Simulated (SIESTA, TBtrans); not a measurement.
# 5 atomic layers of CdS(001), S-terminated, between Al(100) leads (relaxed at zero bias, lead layers held): electron transport, first of a series, part 3 of 4

How does the conductance change along a series of junctions, the first being 5 atomic layers of CdS(001), S-terminated, between Al(100) leads (relaxed at zero bias, lead layers held)? The current runs along the third cell vector; the first and last atoms are layers of the leads.

SIESTA 5.4.2 and TBtrans 5.4.2; PBE, numerical atomic orbitals (DZP), PseudoDojo norm-conserving files converted to PSML; Green functions with half-infinite leads (the session's first sound run).

So far. Step 3 (Bulk run of the lead): SIESTA lists orbital radii in bohr. The longest on the lead's atoms, 7.97 bohr, is 4.22 Å, so two such orbitals overlap up to 8.43 Å; the nearest atoms of layers two apart are 10.30 Å apart. The projectors of the pseudopotentials let the Hamiltonian reach a little farther than the overlap. Step 4 (Self-consistent junction, 0 V, 31 atoms, case layers 5): This run is periodic; the leads' self-energies come in only at the next step.

## Step 5: T(E) at 0 V, 31 atoms, case layers 5

This step: PBE, numerical atomic orbitals (DZP), PseudoDojo norm-conserving files converted to PSML; Hamiltonian of the periodic cell between leads' self-energies (TBtrans 5.4.2).

T(E) comes from the Green function of the saved Hamiltonian with both leads attached, energy by energy.

TBT.fdf

```
TS.Voltage 0 eV
TBT.HS DEV.TSHS
%block TBT.k
  12 0 0 0.0
  0 12 0 0.0
  0 0 1 0.0
%endblock TBT.k
%block TBT.Contour.line
  from -1.02 eV to 1.02 eV
  delta 0.04 eV
  method mid-rule
%endblock TBT.Contour.line
TBT.T.Bulk true
TBT.DOS.Gf true
TBT.T.Eig 0
TBT.Elecs.Eta 0.0001 eV
%include DEV.fdf
```

The run is started by

```
$ OMP_NUM_THREADS=1 mpirun -n 4 tbtrans TBT.fdf > s0.tbt0.out
```

What it wrote:

```text
[set-up: chosen lines alone; mixer, timer, moment and ruler lines and repeats of a warning are left out throughout]
                           *  WELCOME TO TBtrans  *
reinit: Reading from file TBT.fdf
reinit: System Label: DEV
tbt: Number of transport k-points = 74
tbt: Electronic temperature (reference)             =  300.0000 K
tbt: No applied bias
tbt:           >> Electrodes <<
tbt: >> Left
tbt:   Chemical shift                               =    0.000000 eV
tbt:   Electronic temperature                       =  300.000000 K
tbt:   Electrode self-energy imaginary Eta          =  0.1000E-03 eV
tbt: >> Right
tbt:   Chemical shift                               =    0.000000 eV
tbt:   Electronic temperature                       =  300.000000 K
tbt:   Electrode self-energy imaginary Eta          =  0.1000E-03 eV
ts:              >> TBtrans contour <<
 Left principal cell is perfect!
 Right principal cell is perfect!
Region (15): [A]-device
  [ 9 -- 23 ]
  [ 1 -- 8 ]
  [ 9 -- 14 ]
  [ 24 -- 31 ]
  [ 17 -- 23 ]
Region (3): [TRI] device region
tbt: [memory] sum of electrode and sparse: 21.397 MB
tbt: Estimated file size of DEV.TBT.nc: 6.026 MB
[...]
Currents (ensure entire Fermi function window):
Left -> Right, V [V] / I [A]:  0.00000     V /  0.00000     A
Left -> Right, V [V] / P [W]:  0.00000     V /  0.00000     W
```

The job ended after 1.9 min (4 MPI ranks of Arm Neoverse V2, shared host; peak memory 0.25 GiB).

Numbers from this step:

* transmission at the Fermi level: 0.1868
* open channels of the lead: 3.173
* conductance: 0.1573 G₀
* conductance per area: 7.47e13 S/m²

One spin. Transmission against energy, zero at the Fermi level:

```
energy (eV)  transmission
     -1.000        0.0613
     -0.960        0.0565
     -0.880        0.0485
     -0.840        0.0468
     -0.800        0.0710
     -0.720        0.0766
     -0.680        0.0690
     -0.640        0.0679
     -0.560        0.0723
     -0.520        0.0788
     -0.440        0.0951
     -0.400         0.121
     -0.360         0.114
     -0.280         0.105
     -0.240         0.102
     -0.200         0.108
     -0.120         0.121
     -0.080         0.131
     -0.040         0.151
      0.000         0.187
      0.040         0.145
      0.080         0.132
      0.120         0.111
      0.200         0.144
      0.240         0.141
      0.280         0.138
      0.360         0.153
      0.400         0.174
      0.440         0.190
      0.520         0.236
      0.560         0.234
      0.640         0.244
      0.680         0.226
      0.720         0.262
      0.800         0.340
      0.840         0.372
      0.880         0.363
      0.960         0.389
      1.000         0.425
```

At the mean Fermi level; k in fractions of b1, b2. Transmission by k, the first 40 of 74 rows:

```
      k1       k2    weight         t
 -0.4167        0   0.01389   0.07006
 -0.3333        0   0.01389   0.07988
   -0.25        0   0.01389    0.1048
 -0.1667        0   0.01389    0.2382
-0.08333        0   0.01389    0.2649
       0        0  0.006944    0.9428
     0.5        0  0.006944   3.85e-5
 -0.4167  0.08333   0.01389    0.2336
 -0.3333  0.08333   0.01389   0.06419
   -0.25  0.08333   0.01389    0.1685
 -0.1667  0.08333   0.01389    0.9583
-0.08333  0.08333   0.01389    0.4613
       0  0.08333   0.01389    0.1611
 0.08333  0.08333   0.01389    0.4613
  0.1667  0.08333   0.01389    0.9583
    0.25  0.08333   0.01389    0.1685
  0.3333  0.08333   0.01389   0.06419
  0.4167  0.08333   0.01389    0.2336
     0.5  0.08333   0.01389  0.004173
 -0.4167   0.1667   0.01389   0.04771
 -0.3333   0.1667   0.01389      0.16
   -0.25   0.1667   0.01389    0.1022
 -0.1667   0.1667   0.01389    0.2838
-0.08333   0.1667   0.01389    0.9979
       0   0.1667   0.01389    0.2332
 0.08333   0.1667   0.01389    0.9979
  0.1667   0.1667   0.01389    0.2838
    0.25   0.1667   0.01389    0.1022
  0.3333   0.1667   0.01389      0.16
  0.4167   0.1667   0.01389   0.04771
     0.5   0.1667   0.01389  0.009207
 -0.4167     0.25   0.01389   0.04322
 -0.3333     0.25   0.01389    0.1472
   -0.25     0.25   0.01389   0.07413
 -0.1667     0.25   0.01389     0.102
-0.08333     0.25   0.01389    0.7504
       0     0.25   0.01389   0.09435
 0.08333     0.25   0.01389    0.7504
  0.1667     0.25   0.01389     0.102
    0.25     0.25   0.01389   0.07413
```

Mulliken DOS an atom, one spin over height of the atomic layer and energy from the Fermi level.

Values in states/eV, 22 rows by 10 columns, each cell a mean:
```
0.168 0.261 0.170 0.180 0.102 0.183 0.172 0.263 0.214 0.193
0.197 0.269 0.158 0.158 0.086 0.159 0.162 0.264 0.222 0.198
0.233 0.308 0.166 0.151 0.083 0.153 0.157 0.273 0.254 0.229
0.208 0.304 0.164 0.138 0.080 0.147 0.162 0.290 0.247 0.214
0.184 0.287 0.164 0.134 0.070 0.135 0.160 0.278 0.227 0.196
0.167 0.285 0.167 0.133 0.076 0.136 0.167 0.286 0.215 0.175
0.143 0.260 0.148 0.102 0.054 0.106 0.140 0.247 0.182 0.146
0.143 0.251 0.144 0.096 0.053 0.096 0.144 0.254 0.181 0.146
0.146 0.249 0.147 0.097 0.052 0.097 0.143 0.243 0.182 0.153
0.125 0.211 0.121 0.084 0.045 0.081 0.116 0.204 0.159 0.135
0.136 0.211 0.121 0.085 0.050 0.081 0.117 0.206 0.161 0.139
0.177 0.242 0.138 0.099 0.061 0.119 0.146 0.250 0.205 0.167
0.253 0.314 0.166 0.098 0.048 0.091 0.151 0.264 0.223 0.202
0.189 0.229 0.117 0.067 0.038 0.076 0.132 0.239 0.235 0.220
0.154 0.224 0.119 0.078 0.039 0.074 0.115 0.218 0.191 0.164
0.154 0.210 0.108 0.065 0.037 0.056 0.092 0.188 0.162 0.143
0.137 0.183 0.093 0.055 0.038 0.056 0.094 0.186 0.176 0.170
0.144 0.180 0.096 0.055 0.038 0.063 0.101 0.191 0.166 0.148
0.136 0.190 0.102 0.063 0.036 0.066 0.104 0.188 0.179 0.172
0.174 0.216 0.114 0.076 0.041 0.072 0.111 0.208 0.211 0.185
0.152 0.191 0.097 0.046 0.030 0.044 0.095 0.186 0.178 0.152
0.149 0.186 0.099 0.044 0.032 0.047 0.100 0.186 0.171 0.140
```
Columns: height of the atomic layer (Å) from 8.94 to 23.8 (not evenly spaced); rows upwards: energy from the Fermi level (eV) from -1 to 1.

One spin. Open channels of the lead against energy, zero at the Fermi level:

energy (eV), open channels of the lead and a bar from the least value:
```
   -1.000       3.09 ####
   -0.960       3.14 ######
   -0.880       3.14 ######
   -0.840       3.09 ####
   -0.800       3.09 ####
   -0.720       3.03 #
   -0.680       3.03 #
   -0.640       3.03 #
   -0.560       3.01 
   -0.520       3.01 
   -0.440       3.01 
   -0.400       3.06 ###
   -0.360       3.12 #####
   -0.280       3.14 ######
   -0.240       3.20 #########
   -0.200       3.26 ###########
   -0.120       3.26 ###########
   -0.080       3.31 ##############
   -0.040       3.31 ##############
    0.000       3.17 ########
    0.040       3.23 ##########
    0.080       3.23 ##########
    0.120       3.17 ########
    0.200       3.13 ######
    0.240       3.13 ######
    0.280       3.19 ########
    0.360       3.35 ################
    0.400       3.35 ################
    0.440       3.30 #############
    0.520       3.55 #########################
    0.560       3.55 #########################
    0.640       3.60 ###########################
    0.680       3.60 ###########################
    0.720       3.66 ##############################
    0.800       3.60 ###########################
    0.840       3.49 ######################
    0.880       3.55 #########################
    0.960       3.60 ###########################
    1.000       3.66 ##############################
```

One spin; device region. The density of states, device by energy, zero at the Fermi level; read off at these points:

```
energy (eV)  density of states, device (states/eV)
     -1.000                                   2.00
     -0.920                                   1.95
     -0.880                                   2.00
     -0.800                                   2.52
     -0.720                                   2.08
     -0.640                                   2.07
     -0.600                                   2.00
     -0.520                                   2.02
     -0.440                                   2.04
     -0.360                                   2.18
     -0.320                                   2.34
     -0.240                                   2.51
     -0.160                                   3.61
     -0.120                                   2.53
     -0.080                                   3.23
     -0.040                                   2.34
      0.000                                   2.29
      0.040                                   2.09
      0.120                                   2.08
      0.160                                   2.09
      0.240                                   2.36
      0.280                                   2.76
      0.320                                   2.34
      0.360                                   2.47
      0.440                                   2.51
      0.480                                   3.10
      0.520                                   2.76
      0.600                                   2.98
      0.640                                   3.06
      0.720                                   3.50
      0.800                                   3.35
      0.880                                   2.97
      0.920                                   2.82
      1.000                                   3.22
```

The conductance is 0.157 G0. That is a thermal mean; T at the Fermi level itself gives 0.187 G0, and T(E) is not smooth near it. By hand: With G0 = 2e²/h = 77.48 µS, G = 0.157 × 77.48 µS = 12.2 µS, a resistance of 82.1 kΩ a cell. Per area that is a resistance of 0.0134 Ω µm².

## Step 6: Self-consistent junction, 0 V, 35 atoms, case layers 9

This step: PBE, numerical atomic orbitals (DZP), PseudoDojo norm-conserving files converted to PSML; periodic run of the junction (SIESTA 5.4.2).

System of this step: 9 atomic layers of CdS(001), S-terminated, between Al(100) leads as built, then relaxed. The cell holds 35 atoms: 26 Al, 5 S and 4 Cd. Its edges and angles: a = 4.040 Å, b = 4.040 Å, c = 38.890 Å, α = 90.0°, β = 90.0°, γ = 90.0°. Regions: left electrode layer, 8 atoms (8 Al); scattering region, 19 atoms (10 Al, 5 S and 4 Cd); right electrode layer, 8 atoms (8 Al). The structure's axis is c.

Changed here: layers 9.

DEV.fdf

```
SystemLabel DEV
NumberOfAtoms 35
NumberOfSpecies 3
%block ChemicalSpeciesLabel
  1 13 Al
  2 16 S
  3 48 Cd
%endblock ChemicalSpeciesLabel
LatticeConstant 1.0 Ang
%block LatticeVectors
  4.040000 0.000000 0.000000
  0.000000 4.040000 0.000000
  0.000000 0.000000 38.890211
%endblock LatticeVectors
AtomicCoordinatesFormat Ang
%block AtomicCoordinatesAndAtomicSpecies
  0.000000 0.000000 1.010000 1
  2.020000 2.020000 1.010000 1
  2.020000 0.000000 3.030000 1
  0.000000 2.020000 3.030000 1
  0.000000 0.000000 5.050000 1
  2.020000 2.020000 5.050000 1
  2.020000 0.000000 7.070000 1
  0.000000 2.020000 7.070000 1
  0.000000 0.000000 8.933829 1
  2.020000 2.020000 9.035675 1
  2.020000 -0.000000 10.799127 1
  -0.000000 2.020000 10.929054 1
  0.000000 0.000000 12.496165 2
  2.020000 0.000000 14.079857 3
  2.020000 2.020000 15.535683 2
  0.000000 2.020000 16.993584 3
  0.000000 -0.000000 18.435045 2
  2.020000 0.000000 19.876973 3
  2.020000 2.020000 21.335796 2
  0.000000 2.020000 22.795101 3
  0.000000 0.000000 24.387328 2
  2.020000 -0.000000 25.965376 1
  -0.000000 2.020000 26.103431 1
  0.000000 0.000000 27.989874 1
  2.020000 2.020000 27.878221 1
  2.020000 0.000000 29.916066 1
  0.000000 2.020000 29.910055 1
  0.000000 0.000000 31.820211 1
  2.020000 2.020000 31.820211 1
  2.020000 0.000000 33.840211 1
  0.000000 2.020000 33.840211 1
  0.000000 0.000000 35.860211 1
  2.020000 2.020000 35.860211 1
  2.020000 0.000000 37.880211 1
  0.000000 2.020000 37.880211 1
%endblock AtomicCoordinatesAndAtomicSpecies
XC.Functional GGA
XC.Authors PBE
PAO.BasisSize DZP
PAO.EnergyShift 0.01 Ry
PAO.SplitNorm 0.15
Mesh.Cutoff 250 Ry
ElectronicTemperature 300 K
Spin non-polarized
MaxSCFIterations 200
SCF.MustConverge true
SCF.DM.Tolerance 0.0001
SCF.H.Tolerance 0.001 eV
SCF.Mixer.Method Pulay
SCF.Mixer.Weight 0.05
SCF.Mixer.History 10
WriteMullikenPop 1
%block kgrid.MonkhorstPack
  6 0 0 0.0
  0 6 0 0.0
  0 0 2 0.0
%endblock kgrid.MonkhorstPack
%block TS.Elecs
  Left
  Right
%endblock TS.Elecs
%block TS.Elec.Left
  HS ELEC.TSHS
  DM-init bulk
  chemical-potential Left
  semi-inf-direction -A3
  electrode-position 1
  bulk true
  Eta 0.0001 eV
  Out-of-core true
  tbt.Out-of-core false
%endblock TS.Elec.Left
%block TS.Elec.Right
  HS ELEC.TSHS
  DM-init bulk
  chemical-potential Right
  semi-inf-direction +A3
  electrode-position end -1
  bulk true
  Eta 0.0001 eV
  Out-of-core true
  tbt.Out-of-core false
%endblock TS.Elec.Right
%block TS.ChemPots
  Left
  Right
%endblock TS.ChemPots
%block TS.ChemPot.Left
  mu V/2
  contour.eq
    begin
      C-Left
      T-Left
    end
%endblock TS.ChemPot.Left
%block TS.Contour.C-Left
  part circle
  from -130.0 eV + V/2 to -10 kT + V/2
  points 40
  method g-legendre
%endblock TS.Contour.C-Left
%block TS.Contour.T-Left
  part tail
  from prev to inf
  points 10
  method g-fermi
%endblock TS.Contour.T-Left
%block TS.ChemPot.Right
  mu -V/2
  contour.eq
    begin
      C-Right
      T-Right
    end
%endblock TS.ChemPot.Right
%block TS.Contour.C-Right
  part circle
  from -130.0 eV - V/2 to -10 kT - V/2
  points 40
  method g-legendre
%endblock TS.Contour.C-Right
%block TS.Contour.T-Right
  part tail
  from prev to inf
  points 10
  method g-fermi
%endblock TS.Contour.T-Right
TS.Elecs.Neglect.Principal true
TS.Contours.Eq.Pole 2.5 eV
%block TS.Contours.nEq
  neq
%endblock TS.Contours.nEq
%block TS.Contour.nEq.neq
  part line
  from -|V|/2 - 5 kT to |V|/2 + 5 kT
  delta 0.02 eV
  method mid-rule
%endblock TS.Contour.nEq.neq
Diag.ParallelOverK true
SaveElectrostaticPotential true
DM.UseSaveDM true
SolutionMethod diagon
TS.HS.Save true
```

The run is started by

```
$ OMP_NUM_THREADS=1 mpirun -n 4 siesta DEV.fdf > s1.scf0.out
```

What it wrote:

```text
[...]
initatomlists: Number of atoms, orbitals, and projectors:     35   479   630
siesta: k-grid: Number of k-points = 46
Attempting to read DM from file... Failed...
InitMesh: MESH = 40 x 40 x 384 = 614400
[...]
iscf     Eharris(eV)        E_KS(eV)     FreeEng(eV)     dDmax    Ef(eV) dHmax(eV)
[...]
scf:   22   -22219.726418   -22219.726414   -22219.762779  0.000107 -3.754945  0.003032
   scf:   23   -22219.726419   -22219.726417   -22219.762780  0.000078 -3.755100  0.001439
   scf:   24   -22219.726420   -22219.726419   -22219.762781  0.000066 -3.755149  0.001107
   scf:   25   -22219.726421   -22219.726420   -22219.762781  0.000056 -3.755231  0.000927
[...]
SCF Convergence by DM+H criterion
max |DM_out - DM_in|         :     0.0000559822
max |H_out - H_in|      (eV) :     0.0009268968
SCF cycle converged after 25 iterations
siesta:         Total =  -22219.726420
siesta:         Fermi =      -3.755231
Job completed
```

Wall time 3 min (4 MPI ranks); peak memory 1.6 GiB.

This step gave:

| Property | Result |
| --- | --- |
| free energy | -22219.7628 eV |
| Fermi energy | -3.755 eV |
| orbitals | 479 |
| lead step | -0.07603 eV |

Counted from each run's Fermi level, the end layer's on-site energies lie 0.076 eV from those of the bulk electrode, a step that scatters a little. The largest force on an atom between the electrode layers is 0.65 eV/Å.

## Step 7: Transmission at zero bias, 35 atoms, case layers 9

This step: PBE, numerical atomic orbitals (DZP), PseudoDojo norm-conserving files converted to PSML; Hamiltonian of the periodic cell between leads' self-energies (TBtrans 5.4.2).

TBT.fdf is that of step 5.

The run is started by

```
$ OMP_NUM_THREADS=1 mpirun -n 4 tbtrans TBT.fdf > s1.tbt0.out
```

What it wrote:

```text
[set-up: chosen lines alone; mixer, timer, moment and ruler lines and repeats of a warning are left out throughout]
                           *  WELCOME TO TBtrans  *
reinit: Reading from file TBT.fdf
reinit: System Label: DEV
tbt: Number of transport k-points = 74
tbt: Electronic temperature (reference)             =  300.0000 K
tbt: No applied bias
tbt:           >> Electrodes <<
tbt: >> Left
tbt:   Chemical shift                               =    0.000000 eV
tbt:   Electronic temperature                       =  300.000000 K
[...]
tbt:   Electronic temperature                       =  300.000000 K
tbt:   Electrode self-energy imaginary Eta          =  0.1000E-03 eV
ts:              >> TBtrans contour <<
 Left principal cell is perfect!
 Right principal cell is perfect!
Region (19): [A]-device
  [ 9 -- 27 ]
  [ 1 -- 8 ]
  [ 9 -- 14 ]
  [ 28 -- 35 ]
  [ 21 -- 27 ]
Region (4): [TRI] device region
tbt: [memory] sum of electrode and sparse: 21.846 MB
tbt: Estimated file size of DEV.TBT.nc: 6.948 MB
[...]
Currents (ensure entire Fermi function window):
Left -> Right, V [V] / I [A]:  0.00000     V /  0.00000     A
Left -> Right, V [V] / P [W]:  0.00000     V /  0.00000     W
```

The job ended after 1.9 min (4 MPI ranks; peak memory 0.27 GiB).

One spin. Transmission against energy, zero at the Fermi level:

energy (eV), transmission and a bar:
```
   -1.000      0.003 
   -0.920      0.003 
   -0.880      0.003 
   -0.800      0.003 
   -0.720      0.004 
   -0.640      0.017 ###
   -0.600      0.007 #
   -0.520      0.005 #
   -0.440      0.026 #####
   -0.400      0.028 ######
   -0.360      0.019 ####
   -0.320      0.015 ###
   -0.240      0.014 ###
   -0.160      0.013 ##
   -0.120      0.012 ##
   -0.040      0.028 ######
    0.000      0.027 ######
    0.040      0.028 ######
    0.080      0.038 ########
    0.120      0.025 #####
    0.160      0.029 ######
    0.240      0.034 #######
    0.320      0.030 ######
    0.360      0.029 ######
    0.440      0.031 #######
    0.520      0.060 #############
    0.600      0.072 ################
    0.640      0.077 #################
    0.720      0.086 ####################
    0.800      0.109 #########################
    0.880      0.130 ##############################
    0.920      0.128 #############################
    1.000      0.132 ##############################
```

The conductance is 0.0269 G0, 0.17 times that of the case layers 5. Per area that is a resistance of 0.0783 Ω µm².

## Step 8: T(E) at 0 V, 39 atoms, case layers 13

System of this step: 13 atomic layers of CdS(001), S-terminated, between Al(100) leads as built, then relaxed. The cell holds 39 atoms: 26 Al, 7 S and 6 Cd. Cell: a = 4.040 Å, b = 4.040 Å, c = 45.034 Å, α = 90.0°, β = 90.0°, γ = 90.0°. Regions: left electrode layer, 8 atoms (8 Al); scattering region, 23 atoms (10 Al, 7 S and 6 Cd); right electrode layer, 8 atoms (8 Al). The structure's axis is c.

Changed here: layers 13. The self-consistent run for this step, of the same form as before, is left out; it ended after 24 cycles.

TBT.fdf is that of step 7.

The run is started by

```
$ OMP_NUM_THREADS=1 mpirun -n 4 tbtrans TBT.fdf > s2.tbt0.out
```

What it wrote:

```text
[set-up: chosen lines alone; mixer, timer, moment and ruler lines and repeats of a warning are left out throughout]
                           *  WELCOME TO TBtrans  *
reinit: Reading from file TBT.fdf
reinit: System Label: DEV
tbt: Number of transport k-points = 74
tbt: Electronic temperature (reference)             =  300.0000 K
tbt: No applied bias
tbt:           >> Electrodes <<
tbt: >> Left
tbt:   Chemical shift                               =    0.000000 eV
tbt:   Electronic temperature                       =  300.000000 K
[...]
tbt:   Electronic temperature                       =  300.000000 K
tbt:   Electrode self-energy imaginary Eta          =  0.1000E-03 eV
ts:              >> TBtrans contour <<
 Left principal cell is perfect!
 Right principal cell is perfect!
Region (23): [A]-device
  [ 9 -- 31 ]
  [ 1 -- 8 ]
  [ 9 -- 14 ]
  [ 32 -- 39 ]
  [ 25 -- 31 ]
Region (5): [TRI] device region
tbt: [memory] sum of electrode and sparse: 22.353 MB
tbt: Estimated file size of DEV.TBT.nc: 7.869 MB
[...]
Currents (ensure entire Fermi function window):
Left -> Right, V [V] / I [A]:  0.00000     V /  0.00000     A
Left -> Right, V [V] / P [W]:  0.00000     V /  0.00000     W
```

Elapsed: 1.9 min, on 4 MPI ranks; peak memory 0.27 GiB.

One spin. Table of transmission by energy, zero at the Fermi level:

```
energy (eV)  transmission
     -1.000        2.4e-4
     -0.920        2.6e-4
     -0.800        3.5e-4
     -0.720        3.9e-4
     -0.600        8.5e-4
     -0.520       0.00196
     -0.440        0.0188
     -0.320       0.00966
     -0.240       0.00636
     -0.160       0.00433
     -0.040        0.0189
      0.000        0.0313
      0.040        0.0385
      0.080        0.0465
      0.160        0.0163
      0.240        0.0145
      0.320        0.0161
      0.440        0.0453
      0.520        0.0548
      0.600        0.0667
      0.720        0.0882
      0.800        0.0883
      0.920         0.113
      1.000         0.118
```

The conductance is 0.0283 G0, 0.18 times that of the case layers 5. A single transverse k-point gives 40 % of T at the Fermi level, so the value hangs on the mesh. Per area that is a resistance of 0.0744 Ω µm².

(Part 3 of 4 ends here.)

[Logs are printed without paths, hosts, clocks, repeated set-up lines and the standing remarks that a program may print on its own settings, such as how far it seeks lower states.]

[Hosts, paths, dates, database ids (printed as entryN), source tags and the programs' standing remarks are cut or masked in the printed files.]

[The hand estimate by Mott's formula is printed only where it lies within 25 % of the full integral.]
